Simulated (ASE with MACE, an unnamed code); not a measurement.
# Site preference of As in place of Si in Σ25 (430)[001] symmetric tilt boundary in Si with 11 % P, 4 of 8 solute atoms at the boundaries (76 atoms), part 2 of 3

At which site of Σ25 (430)[001] symmetric tilt boundary in Si with 11 % P, 4 of 8 solute atoms at the boundaries (76 atoms) does As in place of Si cost least, and what about the site decides it?

unnamed code; Kohn-Sham DFT, PBE, PAW (set soft_2), plane waves.

The cell: 68 Si and 8 P. The cell is under 6 Å thick along one periodic direction.

So far. Step 2 (Single point at the start): The r.m.s. force at the start is 0.26 eV/Å. Step 3 (Relaxation): The relaxation converged after 8 steps, 2.20 eV below its start, with a largest force component of 0.041 eV/Å.

## (5) As on a site of Si, site Si42

The site has 4 bonded neighbours (Si3P) at 2.32 Å on average, by cutoffs that count no bonds between two metal atoms or like ions, in the upper grain. The change is made in the relaxed cell and the atoms are relaxed again, with spin allowed.

input.yaml reads:

```yaml
crystal:
  lattice:
    - [5.45752, 0.0, 0.0]
    - [-2.72876, 13.64379, 0.0]
    - [0.0, 0.0, 21.27566]
  atoms:
    [... atom lines 1 to 38 left out ...]
    - { symbol: Si, position: [0.02595, 0.09545, 0.51798] }
    - { symbol: Si, position: [0.34191, 0.25706, 0.43049] }
    - { symbol: Si, position: [0.96459, 0.80733, 0.51273] }
    - { symbol: As, position: [0.71197, 0.04093, 0.95719], spin: 0.6 }
    - { symbol: Si, position: [0.43865, 0.88875, 0.94972], spin: 0.6 }
    - { symbol: Si, position: [0.45564, 0.4663, 0.91423] }
    - { symbol: Si, position: [0.2581, 0.59737, 0.94848] }
    [... atom lines 46 to 76 left out ...]
magnetization:
  spin_polarized: true
kpoints:
  mp_grid: { grid: [2, 1, 1] }
hamiltonian:
  xc: pbe
scf:
  occupations: { method: fermi_dirac, width: 0.025 }
  lower_state_search: "off"
output:
  forces: true
  eigenvalues: true
relax:
  f_tol: 0.05
  max_steps: 90
```

On the command line:

```
$ dft run input.yaml --threads 6 --pin off --max-ram 102400MiB --backend cuda --events-out ev --progress --plain --runs-dir out
```

Numbers of over 12 decimals in the logs are rounded to 6 here.

What it wrote:

```text
[...]
GPU FFT provider: cuFFT
GPU libraries: cuBLAS 13.8.2, cuFFT 12.4.0, cuSOLVER 12.3.4
Crystal: 76 atoms, lattice volume = 1584.212 Å³
Basis set: ecut = 420 eV, 30939 PW (Γ), exchange–correlation on 80×192×288 points (8 copies of the dense FFT grid, shifted against one another)
Bands: 239, of which v1, the nominal top of the filled ones, is band 162 counted from 1 (161 counted from 0)
Symmetry: 1 space group operations
[...]
k-points: 2
[...]
Starting moments: Σ|m| = 3 μB on 5 of 76 sites
[...]
GPU buffer pool allocated for 552960 grid points (all kernels)
[...]
SCF iter   1: F=—  HF=-53496.935984 eV  |F-HF|=—  |Δ(HF+E_count)|=         —  Δρ=2.23e-2 (↑2.23e-2 ↓2.23e-2)  dr2=3.44e1  dr2_m=5.86e-1  M=0.109 μB ∫|m|=0.656 μB  β_m=0.30  ethr=3.10e-3  ⟨swp⟩=8.2  Hψ=5151  notcnv=0  defer=100
[...]
spin=Collinear: Resta preconditioning applied to the charge; magnetization (m = ρ↑ − ρ↓) channel mixes plain (no charge-response kernel on spin).
SCF iter   2: F=—  HF=-53493.636799 eV  |F-HF|=—  |Δ(HF+E_count)|=    3.30e0  Δρ=1.66e-2 (↑1.64e-2 ↓1.66e-2)  dr2=1.63e1  dr2_m=2.90e-1  M=0.166 μB ∫|m|=0.622 μB  β_m=0.30  ethr=3.10e-3  ⟨swp⟩=1.2  Hψ=1101  notcnv=0  defer=176
[...]
SCF iter   7: F=—  HF=-53490.306338 eV  |F-HF|=—  |Δ(HF+E_count)|=   3.38e-2  Δρ=9.68e-4 (↑8.85e-4 ↓9.68e-4)  dr2=2.82e-2  dr2_m=1.03e-2  M=0.086 μB ∫|m|=0.289 μB  β_m=0.30  ethr=2.09e-5  ⟨swp⟩=3.0  Hψ=1221  notcnv=0  defer=250
[...]
spin-set hold released at iteration 7 (site moments contracting): the magnetisation degrees of freedom join the quasi-Newton model from the next iteration; the mixer history was flushed
SCF iter   8: F=—  HF=-53490.315311 eV  |F-HF|=—  |Δ(HF+E_count)|=   8.97e-3  Δρ=6.86e-4 (↑6.80e-4 ↓6.86e-4)  dr2=1.56e-2  dr2_m=5.51e-3  M=0.065 μB ∫|m|=0.246 μB  β_m=0.49  ethr=8.72e-6  ⟨swp⟩=1.0  Hψ=992  notcnv=0  defer=250
[...]
SCF iter  16: F=-53490.329082 eV  HF=-53490.329081 eV  |F-HF|=7.94e-8  |Δ(HF+E_count)|=   2.73e-6  Δρ=3.73e-6 (↑3.73e-6 ↓3.21e-6)  dr2=6.11e-7  dr2_m=1.58e-7  M=-0.002 μB ∫|m|=0.010 μB  ethr=4.67e-10  ⟨swp⟩=2.0  Hψ=2578  notcnv=0
WARN: the starting moments were not kept: the SCF closed with an absolute magnetisation of 1.0e-2 μB, where they sum to 3 μB in size (5 sites). That is at most 0.1 of that sum. Measured as dr2_m measures the in/out step, that magnetisation stands 7.8e-7 eV from none, [...]
SCF 1 converged in 16 iterations: F = -53490.329082 eV  dr2 = 6.11e-7
[...]
relax step   1: F+E_penalty+E_count = -53490.32908157 eV  Δ(F+E_penalty+E_count) = +0.000e0 eV  max|allowed force component| = 1.300e0 eV/Å  Δτ_max = 0.0000 Å  (16 SCF iters, dr2 threshold 6.25e-5 eV, accepted)
[...]
relax step   2: F+E_penalty+E_count = -53490.56160342 eV  Δ(F+E_penalty+E_count) = -2.325e-1 eV  max|allowed force component| = 5.027e-1 eV/Å  Δτ_max = 0.1033 Å  (8 SCF iters, dr2 threshold 1.00e-4 eV, accepted)
[...]
relax step   3: F+E_penalty+E_count = -53490.62017030 eV  Δ(F+E_penalty+E_count) = -5.857e-2 eV  max|allowed force component| = 1.981e-1 eV/Å  Δτ_max = 0.1424 Å  (9 SCF iters, dr2 threshold 1.58e-5 eV, accepted)
[...]
relax step   4: F+E_penalty+E_count = -53490.62782094 eV  Δ(F+E_penalty+E_count) = -7.651e-3 eV  max|allowed force component| = 5.935e-2 eV/Å  Δτ_max = 0.0287 Å  (8 SCF iters, dr2 threshold 5.87e-6 eV, accepted)
[...]
relax step   5: F+E_penalty+E_count = -53490.62991763 eV  Δ(F+E_penalty+E_count) = -2.097e-3 eV  max|allowed force component| = 2.373e-2 eV/Å  Δτ_max = 0.0197 Å  (9 SCF iters, accepted)
SCF converged after 9 iterations
Magnetization: -0.0000 μB (161.5000 up, 161.5000 down)
Absolute magnetization: 0.0002 μB (∫|ρ↑−ρ↓|, with the PAW one-centre terms)
[...]
Per-site moments (μB) at R_I (Å): [(-1.410699810989297e-6, 0.967544), (2.91791062742202e-6, 0.910654), (3.077967120598041e-6, 0.980146), (-1.6964672345893824e-7, 0.967544), (1.834931043275854e-6, 0.922826), [...]
Free energy (F): -53490.629918 eV
[...]
Internal energy: -53490.608955 eV  (E = F + TS)
E sigma→0 (E₀):  -53490.619436 eV
Entropy (-TS):   -0.020963 eV (-0.276 meV/atom)
Fermi energy:    6.539005 eV
[...]
--- Forces (eV/Å), atoms counted from 1 ---
  atom   1  Si    -0.00111336    -0.00238312     0.00168695
  atom   2  P     -0.00268940     0.02372572    -0.01222928
  atom   3  Si     0.00680201    -0.01325595     0.00043155
  atom   4  Si     0.00426425     0.00205986     0.00052514
  atom   5  P      0.00753991    -0.01525024    -0.00194759
  atom   6  Si    -0.00151214    -0.00229899    -0.00201658
  atom   7  Si     0.00359646     0.00134919     0.00077520
  atom   8  Si    -0.00836299    -0.00472905     0.00152024
  atom   9  Si     0.00126144     0.00043635    -0.00326089
  atom  10  Si     0.00191110     0.00611451     0.01116909
  atom  11  Si    -0.00454768    -0.00348459     0.01170043
  atom  12  Si     0.00283823    -0.00291939     0.00355118
  atom  13  Si    -0.00309269     0.00149050    -0.00590803
  atom  14  Si     0.00489919    -0.00542033     0.00319836
[...]
atom  75  Si    -0.00161747    -0.00383336     0.00471980
  atom  76  Si     0.00177571     0.00171895     0.00009723
  max |Σ_I F_I| component: 1.73e-5 eV/Å
--- Band table (eV) ---
[...]
--- Relaxed structure (5 steps of the walk, 5 accepted, 0 SCFs on fresh bases) ---
  F+E_penalty+E_count = -53490.62991763 eV   max|allowed force component| = 2.373e-2 eV/Å
  atoms:
    - { symbol: Si, position: [0.766409, 0.468312, 0.990946] }
    - { symbol: P, position: [0.710817, 0.027908, 0.067575] }
    - { symbol: Si, position: [0.547233, 0.188598, 0.986163] }
    - { symbol: Si, position: [0.901539, 0.318361, 0.992546] }
[...]
- { symbol: Si, position: [0.317879, 0.238074, 0.538901] }
```

It took 17 s on 1 × NVIDIA H100 80GB HBM3 with 6 threads of AMD EPYC 7R13 (Zen 3), shared host; peak memory 1.4 GiB.

That memory is the host's; the program planned 14.6 GiB on the GPU.

The program notes that starting moments were not kept.

The relaxation converged after 5 steps, 0.301 eV below its start, with a largest force component of 0.024 eV/Å.

The surroundings of the As atom, after relaxation, nearest first, numbered as they follow in the input and with coordinates relative to it.

```
atom      x      y      z  distance (Å)  bonds
As42   0.00   0.00   0.00          0.00      4
  P2   0.06  -0.17   2.37          2.37      3
Si49   1.65   0.12  -1.75          2.40      4
Si43  -1.05  -2.18  -0.12          2.42      4
 Si3  -1.28   2.02   0.64          2.47      4
  P5  -0.88  -2.20   2.23          3.25      4
Si50  -2.53   2.07  -1.38          3.55      4
Si58   0.16   0.29  -3.60          3.62      4
Si48  -2.60  -1.90  -1.86          3.72      4
Si50   2.93   2.07  -1.38          3.84      4
 Si4   0.30   3.79   0.77          3.88      4
Si48   2.86  -1.90  -1.86          3.90      4
```

The column of bonds counts only the pairs Si-Si within 2.83 Å, Si-P within 2.83 Å, Si-As within 2.88 Å, P-P within 2.58 Å, P-As within 2.77 Å; other neighbours, such as metal atoms beside each other in a compound, aren't counted, and periodic images can show an atom twice.

The largest move is 0.24 Å, by P2.

## (6) As on a site of Si, site Si59

The site has 4 bonded neighbours (Si3P) at 2.37 Å on average, in the upper grain. 

input.yaml, the sections that differ from step 5:

```yaml
crystal:
  lattice:
    - [5.45752, 0.0, 0.0]
    - [-2.72876, 13.64379, 0.0]
    - [0.0, 0.0, 21.27566]
  atoms:
    [... atom lines 1 to 55 left out ...]
    - { symbol: Si, position: [0.61752, 0.77853, 0.76833], spin: 0.6 }
    - { symbol: Si, position: [0.43229, 0.91887, 0.78007] }
    - { symbol: Si, position: [0.74705, 0.06303, 0.78749] }
    - { symbol: As, position: [0.30258, 0.64021, 0.75267], spin: 0.6 }
    - { symbol: Si, position: [0.31367, 0.21614, 0.70981] }
    - { symbol: P, position: [0.12588, 0.35276, 0.71602] }
    - { symbol: P, position: [0.50645, 0.51315, 0.73778], spin: 0.6 }
    [... atom lines 63 to 76 left out ...]
# magnetization, kpoints, hamiltonian, scf, output, relax: as in step 5
```

What it wrote:

```text
[...]
GPU FFT provider: cuFFT
GPU libraries: cuBLAS 13.8.2, cuFFT 12.4.0, cuSOLVER 12.3.4
Crystal: 76 atoms, lattice volume = 1584.212 Å³
Basis set: ecut = 420 eV, 30939 PW (Γ), exchange–correlation on 80×192×288 points (8 copies of the dense FFT grid, shifted against one another)
Bands: 239, of which v1, the nominal top of the filled ones, is band 162 counted from 1 (161 counted from 0)
Symmetry: 1 space group operations
[...]
k-points: 2
[...]
Starting moments: Σ|m| = 3 μB on 5 of 76 sites
[...]
GPU buffer pool allocated for 552960 grid points (all kernels)
[...]
SCF iter   1: F=—  HF=-53496.975137 eV  |F-HF|=—  |Δ(HF+E_count)|=         —  Δρ=2.24e-2 (↑2.23e-2 ↓2.24e-2)  dr2=3.30e1  dr2_m=5.77e-1  M=0.077 μB ∫|m|=0.734 μB  β_m=0.30  ethr=3.10e-3  ⟨swp⟩=8.2  Hψ=5145  notcnv=0  defer=102
[...]
SCF iter   3: F=—  HF=-53490.326181 eV  |F-HF|=—  |Δ(HF+E_count)|=    3.38e0  Δρ=4.98e-3 (↑4.61e-3 ↓4.98e-3)  dr2=1.77e0  dr2_m=1.42e-1  M=0.372 μB ∫|m|=0.557 μB  β_m=0.30  ethr=3.10e-3  ⟨swp⟩=3.8  Hψ=1193  notcnv=0  defer=180
[...]
SCF iter   7: F=—  HF=-53490.310851 eV  |F-HF|=—  |Δ(HF+E_count)|=   2.86e-2  Δρ=9.04e-4 (↑8.79e-4 ↓9.04e-4)  dr2=6.85e-3  dr2_m=1.04e-2  M=0.082 μB ∫|m|=0.224 μB  β_m=0.30  ethr=7.20e-6  ⟨swp⟩=2.0  Hψ=1329  notcnv=0  defer=244
[...]
SCF iter   9: F=—  HF=-53490.327567 eV  |F-HF|=—  |Δ(HF+E_count)|=   1.06e-2  Δρ=1.13e-4 (↑1.13e-4 ↓8.03e-5)  dr2=1.97e-3  dr2_m=8.19e-5  M=0.018 μB ∫|m|=0.061 μB  β_m=0.73  ethr=1.25e-6  ⟨swp⟩=2.0  Hψ=1355  notcnv=0  defer=244
[...]
SCF iter  13: F=-53490.328370 eV  HF=-53490.328372 eV  |F-HF|=2.49e-6  |Δ(HF+E_count)|=   1.10e-6  Δρ=7.40e-6 (↑7.40e-6 ↓7.40e-6)  dr2=8.90e-6  dr2_m=2.48e-7  M=0.001 μB ∫|m|=0.005 μB  β_m=0.67  ethr=1.93e-8  ⟨swp⟩=18.0  Hψ=7567  notcnv=0
SCF iter  14: F=-53490.328375 eV  HF=-53490.328375 eV  |F-HF|=3.00e-7  |Δ(HF+E_count)|=   2.49e-6  Δρ=3.40e-6 (↑3.40e-6 ↓3.11e-6)  dr2=1.48e-6  dr2_m=6.74e-8  M=0.000 μB ∫|m|=0.003 μB  ethr=2.76e-9  ⟨swp⟩=3.5  Hψ=2891  notcnv=0
[...]
SCF 1 converged in 14 iterations: F = -53490.328375 eV  dr2 = 1.48e-6
[...]
relax step   1: F+E_penalty+E_count = -53490.32837519 eV  Δ(F+E_penalty+E_count) = +0.000e0 eV  max|allowed force component| = 9.492e-1 eV/Å  Δτ_max = 0.0000 Å  (14 SCF iters, dr2 threshold 6.25e-5 eV, accepted)
[...]
relax step   2: F+E_penalty+E_count = -53490.50833134 eV  Δ(F+E_penalty+E_count) = -1.800e-1 eV  max|allowed force component| = 3.428e-1 eV/Å  Δτ_max = 0.1062 Å  (7 SCF iters, dr2 threshold 5.63e-5 eV, accepted)
[...]
relax step   3: F+E_penalty+E_count = -53490.54033299 eV  Δ(F+E_penalty+E_count) = -3.200e-2 eV  max|allowed force component| = 8.506e-2 eV/Å  Δτ_max = 0.0712 Å  (8 SCF iters, dr2 threshold 7.34e-6 eV, accepted)
[...]
relax step   4: F+E_penalty+E_count = -53490.54678190 eV  Δ(F+E_penalty+E_count) = -6.449e-3 eV  max|allowed force component| = 3.765e-2 eV/Å  Δτ_max = 0.0317 Å  (9 SCF iters, accepted)
SCF converged after 9 iterations
Magnetization: 0.0000 μB (161.5000 up, 161.5000 down)
Absolute magnetization: 0.0001 μB (∫|ρ↑−ρ↓|, with the PAW one-centre terms)
[...]
Per-site moments (μB) at R_I (Å): [(1.009513394405294e-7, 0.968562), (8.891971722082269e-8, 0.901958), (9.990247434247969e-9, 0.979290), (6.509944735903948e-8, 0.968562), (8.397348552314618e-8, 0.901958), [...]
Free energy (F): -53490.546782 eV
[...]
Internal energy: -53490.541018 eV  (E = F + TS)
E sigma→0 (E₀):  -53490.543900 eV
Entropy (-TS):   -0.005764 eV (-0.076 meV/atom)
Fermi energy:    6.513898 eV
[...]
Σ components = -53490.546782   (vs F -53490.546782, Δ=0.00e0)
--- Forces (eV/Å), atoms counted from 1 ---
  atom   1  Si    -0.00187256     0.00301679     0.00371076
  atom   2  P      0.00072335     0.01393939     0.01109738
  atom   3  Si     0.00089130    -0.00678158    -0.00155247
  atom   4  Si    -0.00288689    -0.00835264     0.00072986
[...]
atom  76  Si    -0.00146115     0.00167766    -0.00988334
  max |Σ_I F_I| component: 1.26e-5 eV/Å
--- Band table (eV) ---
[...]
--- Relaxed structure (4 steps of the walk, 4 accepted, 0 SCFs on fresh bases) ---
  F+E_penalty+E_count = -53490.54678190 eV   max|allowed force component| = 3.765e-2 eV/Å
  atoms:
    - { symbol: Si, position: [0.768894, 0.470215, 0.991697] }
    - { symbol: P, position: [0.729521, 0.018461, 0.061208] }
    - { symbol: Si, position: [0.550571, 0.181643, 0.984016] }
    - { symbol: Si, position: [0.895004, 0.318287, 0.992311] }
[...]
- { symbol: Si, position: [0.312582, 0.237873, 0.538347] }
```

It took 13 s on 1 × NVIDIA H100 80GB HBM3 with 6 threads; peak memory 1.4 GiB.

That memory is the host's; the program planned 14.6 GiB on the GPU.

Notices of the run: filled band counts differ across k points.

The relaxation converged after 4 steps, 0.218 eV below its start, with a largest force component of 0.038 eV/Å.

Local excerpt of 14 atoms (numbers count through the whole input) about the As atom, after relaxation; x, y, z are measured from there.

| atom | x | y | z | distance (Å) | bonds |
| --- | --- | --- | --- | --- | --- |
| As59 | 0.00 | 0.00 | 0.00 | 0.00 | 4 |
| P62 | 1.55 | -1.77 | -0.31 | 2.37 | 3 |
| Si56 | 1.45 | 1.89 | 0.31 | 2.40 | 4 |
| Si54 | -1.23 | -0.30 | 2.19 | 2.53 | 4 |
| Si64 | -1.21 | 0.19 | -2.25 | 2.57 | 4 |
| Si53 | -2.67 | -2.05 | 1.56 | 3.71 | 4 |
| Si65 | 2.72 | 1.97 | -1.68 | 3.76 | 4 |
| Si65 | -2.73 | 1.97 | -1.68 | 3.76 | 4 |
| Si53 | 2.78 | -2.05 | 1.56 | 3.79 | 4 |
| Si57 | -0.01 | 3.78 | 0.56 | 3.82 | 4 |
| Si51 | -2.67 | 1.58 | 2.23 | 3.82 | 4 |
| Si67 | -2.72 | -1.60 | -2.28 | 3.90 | 4 |
| Si67 | 2.74 | -1.60 | -2.28 | 3.90 | 4 |
| Si51 | 2.79 | 1.58 | 2.23 | 3.91 | 4 |

The column of bonds counts only the pairs Si-Si within 2.77 Å, Si-P within 2.88 Å, Si-As within 2.98 Å, P-P within 2.58 Å, P-As within 2.77 Å; other neighbours, such as metal atoms beside each other in a compound, aren't counted, and periodic images can show an atom twice.

The largest move is 0.20 Å, by Si64.

## (7) As on a site of Si, site Si66

The site has 4 bonded neighbours (Si4) at 2.38 Å on average, in the upper grain. 

Input and log are left out; they have the form of those shown for this kind of step.

Wall time 9.3 s (1 × NVIDIA H100 80GB HBM3 with 6 threads of AMD EPYC 7R13 (Zen 3), shared host); peak memory 1.4 GiB.

That memory is the host's; the program planned 14.6 GiB on the GPU.

The relaxation converged after 3 steps, 0.154 eV below its start, with a largest force component of 0.050 eV/Å.

## (8) As on a site of Si, site Si8

The site has 4 bonded neighbours (Si3P) at 2.36 Å on average, in the lower grain. 

Input and log are left out; they have the form of those shown for this kind of step.

The job ended after 23 s (1 × NVIDIA H100 80GB HBM3 with 6 threads of AMD EPYC 7R13 (Zen 3), shared host; peak memory 1.4 GiB; 42 s of CPU time).

That memory is the host's; the program planned 14.6 GiB on the GPU.

The relaxation converged after 8 steps, 0.274 eV below its start, with a largest force component of 0.029 eV/Å.

(Continued in part 3 of 3.)

[Logs are printed without paths, hosts, clocks, repeated set-up lines and the standing remarks that a program may print on its own settings, such as how far it seeks lower states.]

[Hosts, paths, dates, database ids (printed as entryN), source tags and the programs' standing remarks are cut or masked in the printed files.]
